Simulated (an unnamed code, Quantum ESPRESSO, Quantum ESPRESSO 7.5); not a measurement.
**1T-PbI2, 1 layer: response to a perpendicular field**

Wanted: polarisability and gap of 1T-PbI2, 1 layer against a perpendicular field.

Main program and level: Quantum ESPRESSO 7.5; plane-wave DFT, vdW-DF-cx, GBRV ultrasoft pseudopotentials made under PBE (geometry and cross-check by the unnamed code with PAW datasets; geometry under PBE).

## Step 1: Set-up

The cell holds 3 atoms: 2 I and 1 Pb. Cell: a = 4.660 Å, b = 4.660 Å, c = 18.789 Å, α = 90.0°, β = 90.0°, γ = 120.0°. It derives from PbI2. Vacuum lies along c.

## Step 2: Geometry from the unnamed code

The geometry comes first, from a plane-wave PAW code, so that the later runs on this slab share one structure.

The input, input.yaml:

```yaml
crystal:
  lattice:
    - [4.66, 0.0, 0.0]
    - [-2.33, 4.0356783816, 0.0]
    - [0.0, 0.0, 18.788854382]
  atoms:
    - { symbol: I, position: [0.6666666667, 0.3333333333, 0.4523958634] }
    - { symbol: Pb, position: [0.0, 0.0, 0.5] }
    - { symbol: I, position: [0.3333333333, 0.6666666667, 0.5476041366] }
kpoints:
  mp_grid: { grid: [6, 6, 1] }
hamiltonian:
  xc: pbe
scf:
  occupations: { method: fermi_dirac, width: 0.05 }
  convergence: { dr2_threshold: 1.0e-08 }
efield:
  axis: 3
  dipole_correction: true
  ramp_position: 0.97
  ramp_width: 0.04
relax:
  f_tol: 0.01
  cell: { fix: [c, alpha, beta] }
output:
  write_potential: true
  write_density: true
  volumetric_format: npy
```

The run is started by

```sh
$ dft run input.yaml --threads 4 --pin off --max-ram 8192MiB --backend cpu --events-out ev --progress --plain --runs-dir out
```

Numbers of over 12 decimals in the logs are rounded to 6 here.

Output:

```text
Warning: relax.cell: scf.convergence.dr2_threshold = 1e-8 eV is looser than the 3e-10 eV advised for a relaxation that steers and ends on the stress (1e-10 eV for each atom of the cell: 3). What an SCF threshold leaves in a stress goes as its square root, and in the free energy as the threshold itself, and one threshold admits the most on a small cell: [figures from the program's tests cut] Set scf.convergence.dr2_threshold to 3e-10 eV or tighter. The threshold is an SCF's pass mark: one that does not reach it within its budget of iterations ends unconverged, or closes short of it on a stop that the run arms, and scf.convergence.dr2_threshold's page says what that costs each kind of run
Engine: dft, aarch64-unknown-linux-gnu
Pseudopotentials: kind: paw
Pseudopotential: I, paw, valence charge 17, recommended cutoff 420 eV (normal), I.paw
Pseudopotential: Pb, paw, valence charge 14, recommended cutoff 420 eV (normal), Pb.paw
Functional definition: PBE
  parameter kappa = 0.804
  parameter beta = 0.066725
  exchange = pbe_x(kappa = kappa, mu = beta*pi^2/3)
  correlation = pbe_c(beta = beta)
Crystal: 3 atoms, lattice volume = 353.348 Å³
Basis set: ecut = 420 eV, 6921 PW (Γ), exchange–correlation on 64×64×256 points (8 copies of the dense FFT grid, shifted against one another)
Bands: 29, of which v1, the nominal top of the filled ones, is band 24 counted from 1 (23 counted from 0)
Symmetry: 6 space group operations
k-points: 7 of 36 (time reversal used)
Non-local potential: I, projectors of the file, l = 0: 2, l = 1: 2, l = 2: 2, l = 3: 2
Non-local potential: Pb, projectors of the file, l = 0: 2, l = 1: 2, l = 2: 2, l = 3: 2
PAW form: soft (Blöchl's): semilocal exchange-correlation on the pseudo side does not see the compensation charge
PAW one-centre angular grid: I, 590 points (default); XC on 64 Gauss nodes
PAW one-centre angular grid: Pb, 590 points (default); XC on 64 Gauss nodes
Initial density: superposition of atomic densities (neutral atoms: chi_scale 0, normalization atom), corrected by the library's trained network
Initial wavefunctions: pseudopotential atomic-orbital guess
Functional: x = pbe(κ = 0.804, μ = 0.219515), c = pbe(β = 0.066725)
SCF iter   1: F=—  HF=-26930.375490 eV  |F-HF|=—  |Δ(HF+E_count)|=         —  Δρ=1.20e-3  dr2=8.54e-3  ethr=1.77e-3  p=-0.000 e·Å  D=-1.63e-5 V/Å  ΔV_dip=0.00 eV  dr2_dipole=2.38e-7  V_vac-E_F(+/−)=3.79/3.79 eV  ⟨swp⟩=10.3  Hψ=1196  notcnv=0
efield: sawtooth ramp at fractional position 0.9700 (set: `efield.ramp_position`, or a place that a band, a saddle search or an elastic batch's reference lends), width 0.0400; the density the first Hamiltonian is built on has a dipole p = -0.000 e·Å; the dipole correction subtracts the counter field D = -1.63e-5 V/Å, which shifts the + side's vacuum level by +0.00 eV against the − side's; the planar-averaged density in the ramp window peaks in size at 1.4e-5 e/Å³
preconditioner: auto → Resta (q_TF=auto, 1.956 Å⁻¹)  ε∞=1.6  [insulator: Δε(μ)=1.590 eV  Ē_g=13.978 eV  σ=0.050 eV  W_gap=1.00  n_scr=52 (ndim 8)  ℏωp=10.5 eV  f_vac=0.710  D(μ)=0.00/eV (n_scr^D=0)  ε∞_Penn≈1.6  vacuum switching on, ρ_ref=1.4e-2 e/Å³]
SCF iter   2: F=—  HF=-26930.375031 eV  |F-HF|=—  |Δ(HF+E_count)|=   4.59e-4  Δρ=6.19e-4  dr2=1.80e-3  ethr=1.78e-5  p=0.000 e·Å  D=1.52e-4 V/Å  ΔV_dip=-0.00 eV  dr2_dipole=8.74e-7  V_vac-E_F(+/−)=3.78/3.78 eV  ⟨swp⟩=2.1  Hψ=461  notcnv=0  defer=2
SCF iter   3: F=—  HF=-26930.375773 eV  |F-HF|=—  |Δ(HF+E_count)|=   7.42e-4  Δρ=2.56e-4  dr2=3.62e-4  ethr=3.75e-6  p=-0.001 e·Å  D=-3.72e-4 V/Å  ΔV_dip=0.01 eV  dr2_dipole=6.09e-6  V_vac-E_F(+/−)=3.78/3.77 eV  ⟨swp⟩=2.3  Hψ=388  notcnv=0  defer=2
SCF iter   4: F=—  HF=-26930.375902 eV  |F-HF|=—  |Δ(HF+E_count)|=   1.29e-4  Δρ=9.39e-5  dr2=6.13e-5  ethr=7.54e-7  p=0.001 e·Å  D=4.75e-4 V/Å  ΔV_dip=-0.01 eV  dr2_dipole=8.42e-6  V_vac-E_F(+/−)=3.78/3.79 eV  ⟨swp⟩=3.0  Hψ=477  notcnv=0  defer=2
SCF iter   5: F=—  HF=-26930.375980 eV  |F-HF|=—  |Δ(HF+E_count)|=   7.78e-5  Δρ=6.20e-5  dr2=7.90e-5  ethr=1.28e-7  p=-0.001 e·Å  D=-6.34e-4 V/Å  ΔV_dip=0.01 eV  dr2_dipole=1.64e-5  V_vac-E_F(+/−)=3.79/3.78 eV  ⟨swp⟩=3.0  Hψ=374  notcnv=0  defer=2
SCF iter   6: F=—  HF=-26930.375972 eV  |F-HF|=—  |Δ(HF+E_count)|=   8.11e-6  Δρ=1.78e-5  dr2=1.76e-6  ethr=1.28e-7  p=0.000 e·Å  D=6.21e-5 V/Å  ΔV_dip=-0.00 eV  dr2_dipole=1.06e-7  V_vac-E_F(+/−)=3.79/3.79 eV  ⟨swp⟩=3.0  Hψ=313  notcnv=0  defer=2
SCF iter   7: F=—  HF=-26930.376061 eV  |F-HF|=—  |Δ(HF+E_count)|=   8.85e-5  Δρ=2.65e-6  dr2=4.42e-8  ethr=3.68e-9  p=0.000 e·Å  D=8.76e-6 V/Å  ΔV_dip=-0.00 eV  dr2_dipole=3.82e-12  V_vac-E_F(+/−)=3.79/3.79 eV  ⟨swp⟩=3.1  Hψ=425  notcnv=0  defer=2
SCF iter   8: F=-26930.376061 eV  HF=-26930.376061 eV  |F-HF|=8.15e-9  |Δ(HF+E_count)|=   9.82e-8  Δρ=6.85e-7  dr2=1.54e-9  ethr=2.08e-11  p=0.000 e·Å  D=1.22e-5 V/Å  ΔV_dip=-0.00 eV  dr2_dipole=2.80e-12  V_vac-E_F(+/−)=3.79/3.79 eV  ⟨swp⟩=10.3  Hψ=1374  notcnv=0
SCF 1 converged in 8 iterations: F = -26930.376061 eV  dr2 = 1.54e-9
  greatest PAW one-centre occupation: 0.999 electrons in one spin orbital (limit 2), on the I atom at site 0 (counted from 0), in its partial waves of l = 2
relax step   1: F+E_penalty+E_count = -26930.37606075 eV  Δ(F+E_penalty+E_count) = +0.000e0 eV  max|allowed force component| = 4.226e0 eV/Å  Δτ_max = 0.0000 Å  P = +7.334 GPa  Ω = 353.348 Å³  fix = [c, alpha, beta]  reactions: c +3.428 GPa  (8 SCF iters, accepted)
Crystal: 3 atoms, lattice volume = 366.822 Å³
Basis set: ecut = 420 eV, 7149 PW (Γ), exchange–correlation on 64×64×256 points (8 copies of the dense FFT grid, shifted against one another)
Initial density: handed on by an earlier stage of this run
Initial wavefunctions: those handed on with the density
iter 1 solved again at ethr=6.73e-5 eV; its pass at ethr=3.10e-3 eV (dr2=3.23e-2 eV) is discarded
SCF iter   1: F=—  HF=-26932.336594 eV  |F-HF|=—  |Δ(HF+E_count)|=         —  Δρ=1.91e-3  dr2=3.40e-2  ethr=6.73e-5  p=-0.000 e·Å  D=-1.23e-5 V/Å  ΔV_dip=0.00 eV  dr2_dipole=5.82e-10  V_vac-E_F(+/−)=4.30/4.30 eV  ⟨swp⟩=2.0  Hψ=1391  notcnv=0
[...]
relax step   6: F+E_penalty+E_count = -26934.23304982 eV  Δ(F+E_penalty+E_count) = -4.555e-2 eV  max|allowed force component| = 1.200e-2 eV/Å  Δτ_max = 0.1451 Å  P = -0.116 GPa  Ω = 367.318 Å³  energy of the carried Pulay correction = -5.744e-4 eV  fix = [c, alpha, beta]  reactions: c -0.018 GPa  (8 SCF iters, accepted)
[...]
relax step   7: F+E_penalty+E_count = -26934.23666049 eV  Δ(F+E_penalty+E_count) = -3.611e-3 eV  max|allowed force component| = 3.397e-2 eV/Å  Δτ_max = 0.0249 Å  P = -0.107 GPa  Ω = 362.437 Å³  energy of the carried Pulay correction = -3.763e-4 eV  fix = [c, alpha, beta]  reactions: c -0.054 GPa  (7 SCF iters, accepted)
[...]
relax step   8: F+E_penalty+E_count = -26934.23939116 eV  Δ(F+E_penalty+E_count) = -2.731e-3 eV  max|allowed force component| = 1.714e-2 eV/Å  Δτ_max = 0.0200 Å  P = -0.026 GPa  Ω = 355.449 Å³  energy of the carried Pulay correction = -8.784e-5 eV  fix = [c, alpha, beta]  reactions: c -0.028 GPa  (8 SCF iters, accepted)
[...]
relax step   9: F+E_penalty+E_count = -26934.23950184 eV  Δ(F+E_penalty+E_count) = -1.107e-4 eV  max|allowed force component| = 2.283e-3 eV/Å  Δτ_max = 0.0032 Å  P = -0.002 GPa  Ω = 355.056 Å³  energy of the carried Pulay correction = -7.146e-5 eV  fix = [c, alpha, beta]  reactions: c -0.003 GPa  (6 SCF iters, accepted)
Initial wavefunctions: pseudopotential atomic-orbital guess (no wavefunctions were taken with the density)
iter 1 solved again at ethr=1.61e-6 eV; its pass at ethr=3.10e-3 eV (dr2=7.74e-4 eV) is discarded
SCF iter   1: F=—  HF=-26934.235909 eV  |F-HF|=—  |Δ(HF+E_count)|=         —  Δρ=1.04e-4  dr2=8.50e-7  ethr=1.61e-6  p=0.000 e·Å  D=9.79e-6 V/Å  ΔV_dip=-0.00 eV  dr2_dipole=2.44e-9  V_vac-E_F(+/−)=5.15/5.16 eV  ⟨swp⟩=3.0  Hψ=1597  notcnv=0
efield: sawtooth ramp at fractional position 0.9700 (set: `efield.ramp_position`, or a place that a band, a saddle search or an elastic batch's reference lends), width 0.0400; the density the first Hamiltonian is built on has a dipole p = 0.000 e·Å; the dipole correction subtracts the counter field D = 9.79e-6 V/Å, which shifts the + side's vacuum level by -0.00 eV against the − side's; the planar-averaged density in the ramp window peaks in size at 3.6e-6 e/Å³
eigensolver tolerance schedule: the retry pair's looser diagonalisation over-reported the residual by 909.42 of it (diagonalisation noise at 0.90 of the residual, at the tolerance the schedule requests for it); recorded, not acted on — ethr = c·dr2/N_el stays at c = 1.0e-1
preconditioner: auto → Resta (q_TF=auto, 1.955 Å⁻¹)  ε∞=1.6  [insulator: Δε(μ)=2.539 eV  Ē_g=13.150 eV  σ=0.050 eV  W_gap=1.00  n_scr=52 (ndim 8)  ℏωp=10.4 eV  f_vac=0.626  D(μ)=0.00/eV (n_scr^D=0)  ε∞_Penn≈1.6  vacuum switching on, ρ_ref=1.3e-2 e/Å³]
SCF iter   2: F=—  HF=-26934.238273 eV  |F-HF|=—  |Δ(HF+E_count)|=   2.36e-3  Δρ=5.18e-5  dr2=2.20e-7  ethr=1.77e-9  p=-0.000 e·Å  D=-6.35e-6 V/Å  ΔV_dip=0.00 eV  dr2_dipole=5.21e-9  V_vac-E_F(+/−)=5.16/5.16 eV  ⟨swp⟩=3.0  Hψ=482  notcnv=0
SCF iter   3: F=—  HF=-26934.239497 eV  |F-HF|=—  |Δ(HF+E_count)|=   1.22e-3  Δρ=7.78e-6  dr2=3.33e-7  ethr=4.58e-10  p=0.000 e·Å  D=4.79e-5 V/Å  ΔV_dip=-0.00 eV  dr2_dipole=1.12e-7  V_vac-E_F(+/−)=5.15/5.16 eV  ⟨swp⟩=3.0  Hψ=342  notcnv=0
SCF iter   4: F=—  HF=-26934.239546 eV  |F-HF|=—  |Δ(HF+E_count)|=   4.90e-5  Δρ=3.06e-6  dr2=2.89e-8  ethr=4.58e-10  p=-0.000 e·Å  D=-9.71e-6 V/Å  ΔV_dip=0.00 eV  dr2_dipole=9.17e-9  V_vac-E_F(+/−)=5.16/5.15 eV  ⟨swp⟩=2.1  Hψ=245  notcnv=0
SCF iter   5: F=-26934.239564 eV  HF=-26934.239562 eV  |F-HF|=1.91e-6  |Δ(HF+E_count)|=   1.54e-5  Δρ=7.15e-7  dr2=8.13e-10  ethr=2.08e-11  p=0.000 e·Å  D=1.99e-6 V/Å  ΔV_dip=-0.00 eV  dr2_dipole=8.81e-11  V_vac-E_F(+/−)=5.15/5.15 eV  ⟨swp⟩=16.4  Hψ=1419  notcnv=0
SCF 10 converged in 5 iterations: F = -26934.239564 eV  dr2 = 8.13e-10
relax step  10: F+E_penalty+E_count = -26934.23956375 eV  Δ(F+E_penalty+E_count) = -6.190e-5 eV  max|allowed force component| = 2.273e-3 eV/Å  Δτ_max = 0.0000 Å  P = -0.003 GPa  Ω = 355.056 Å³  fix = [c, alpha, beta]  reactions: c -0.004 GPa  stress off target by 2.83e-3 GPa on what of the cell is left free  SCF on the basis re-selected at this cell (its energy is not comparable with the rows above)  (5 SCF iters)
basis re-selected at this cell: Δ(F+E_penalty+E_count) = -6.190e-5 eV, ΔP = -0.001 GPa vs the last step (what re-selecting the basis moved, of the pressure what is left beyond the Pulay correction that the steps carried, after the strain that the cell walked since its last selection, with what the two solves' SCF thresholds leave and, on support functions, any second-order correction that the steps lacked; it is no m [...]
WARN: The output density's exchange-correlation potential varies sharply where the density is thin. Do not read a vacuum level from v_tot or v_xc, or from such a field of the output density. On a cell that repeats whose density bears no net charge and no dipole along the vacuum's axis use v_es (v_loc + v_h of the components); under efield.dipole_correction with no amplitude use v_es + v_field, which holds any externa [...]
SCF converged after 5 iterations
Free energy (F): -26934.239564 eV
Harris-Foulkes:  -26934.239562 eV  (|F-HF|=1.91e-6)
Internal energy: -26934.239564 eV  (E = F + TS)
E sigma→0 (E₀):  -26934.239564 eV
Fermi energy:    -1.166158 eV
Dipole field:    D = 0.000011 V/Å  (p = 0.000022 e·Å, saw-weighted, corrected)
Work function:   Φ+ = 5.1549 eV   Φ− = 5.1551 eV
Levels:          The Fermi level and band energies are counted from a zero that moves with the ramp; work functions are not
--- Per-component energies (eV) ---
  E_band       = -1219.236941
  E_kinetic    = 662.249888
  E_local      = -22141.495390  (includes V_loc(G=0)·N_el)
  E_nonlocal   = 168.065760
  E_hartree    = 10821.338287
  E_xc         = -476.180846
  E_vxc        = -388.268128  (∫ρ·V_xc dr)
  E_paw        = -20034.953144  (= ΣΔE_a)
  E_vpaw       = -1162.467460  (= ΣTr[D̂ρ^β])
  E_aug_tail   = 0.000055  (compensation charges beyond the density's cutoff)
  E_efield     = 0.000000  (sawtooth field / dipole correction)
  E_vefield    = -0.000103  (∫n·V_field dr)
  E_ewald      = 4066.735827
  E_smearing   = -0.000000  (= −TS)
  E_closure    = -0.000000  (closes the sum)
  Σ components = -26934.239564   (vs F -26934.239564, Δ=0.00e0)
--- Forces (eV/Å), atoms counted from 1 ---
  atom   1  I      0.00000000     0.00000000     0.00224711
  atom   2  Pb     0.00000000     0.00000000     0.00002586
  atom   3  I      0.00000000    -0.00000000    -0.00227257
  max |Σ_I F_I| component: 3.97e-7 eV/Å
--- Stress (GPa, compression-positive) ---
       -0.002831       0.000000       0.000000
        0.000000      -0.002831      -0.000000
       -0.000000      -0.000000      -0.003856
  P = ⅓ Tr σ = -0.0032 GPa (-0.032 kbar)
--- Band table (eV; the first three rows and the last of 7) ---
  k-point 0: bands = [... 20 lower, -3.2069, -2.9808, -2.9808, -2.8400, 0.0394, 0.9796, 0.9796, 3.2753, ... 1 higher]
  k-point 1: bands = [... 20 lower, -3.4930, -3.2630, -2.9452, -2.5025, 0.5270, 1.0946, 1.2102, 3.6630, ... 1 higher]
  k-point 2: bands = [... 20 lower, -3.8711, -3.1837, -3.0111, -2.7623, 0.7601, 1.5349, 1.7686, 3.6294, ... 1 higher]
  k-point 6: bands = [... 20 lower, -4.4333, -3.2325, -3.2325, -2.5641, 1.5281, 1.5281, 2.0090, 4.7300, ... 1 higher]
--- Relaxed structure (9 steps of the walk, 9 accepted, 1 SCFs on fresh bases) ---
  F+E_penalty+E_count = -26934.23956375 eV   max|allowed force component| = 2.273e-3 eV/Å   (the final SCF, on the basis selected at the relaxed cell)
  cell:  # Å, volume = 355.0565 Å³
    - [4.671251, 4.163886985154985e-19, 0]
    - [-2.335626, 4.045422, 0]
    - [0, 0, 18.788854382]
  atoms:
    - { symbol: I, position: [0.666667, 0.333333, 0.400933] }
    - { symbol: Pb, position: [0, 0, 0.500000] }
    - { symbol: I, position: [0.333333, 0.666667, 0.599067] }
```

Elapsed: 19 s, on 4 threads of Arm Neoverse V1, shared host; peak memory 0.69 GiB.

Step by step:

```
step  energy less that of the first step (eV)  largest force component (eV/Å)  pressure (GPa)  volume (Å³)
   1                                   0.0000                          4.2263            7.33       353.35
   2                                  -1.9517                          2.7710            4.26       366.82
   3                                  -3.0091                          1.7412            2.38       374.62
   4                                  -3.5764                          0.9317            1.09       379.13
   5                                  -3.8114                          0.3115            0.23       377.62
   6                                  -3.8570                          0.0120           -0.12       367.32
   7                                  -3.8606                          0.0340           -0.11       362.44
   8                                  -3.8633                          0.0171           -0.03       355.45
   9                                  -3.8634                          0.0023            0.00       355.06
 10*                                  -3.8635                          0.0023            0.00       355.06
```

Relaxation steps marked * repeat the geometry before them on a plane-wave basis chosen anew for their cell, so energy and pressure can jump there.

```
cell as run  before  after  change
      a (Å)   4.660  4.671  +0.2 %
      b (Å)   4.660  4.671  +0.2 %
```

The atoms that moved most (Å, along periodic axes as changes of fractional coordinates times the final cell, across vacuum about the mean position):

```
atom     dx     dy      dz  length
  I3  0.000  0.000   0.967   0.967
  I1  0.000  0.000  -0.967   0.967
```

The relaxed structure:

```xyz
3
Lattice="4.6713 0.0000 0.0000 -2.3356 4.0454 0.0000 0.0000 0.0000 18.7889" Properties=species:S:1:pos:R:3
I     2.3356    1.3485    7.5331
Pb    0.0000    0.0000    9.3944
I     0.0000    2.6969   11.2558
```

Read from the output:

* free energy: -26934.2396 eV
* Fermi energy: -1.166 eV
* gap by band count: 2.539 eV
* symmetry operations: 6
* dipole along the normal: 2.25e-5 e·Å
* vacuum level at the upper face over a Fermi level inside the gap: 5.155 eV
* vacuum level at the lower face over a Fermi level inside the gap: 5.155 eV

[end of part 1 of 6]

[Logs are printed without paths, hosts, clocks, repeated set-up lines and the standing remarks that a program may print on its own settings, such as how far it seeks lower states.]

[Hosts, paths, dates, database ids (printed as entryN), source tags and the programs' standing remarks are cut or masked in the printed files.]

[Maps of the electrostatic potential energy from the unnamed code leave out the sawtooth potential of an applied field or a dipole correction, so their vacuum need not be flat; planar profiles and work functions include it.]
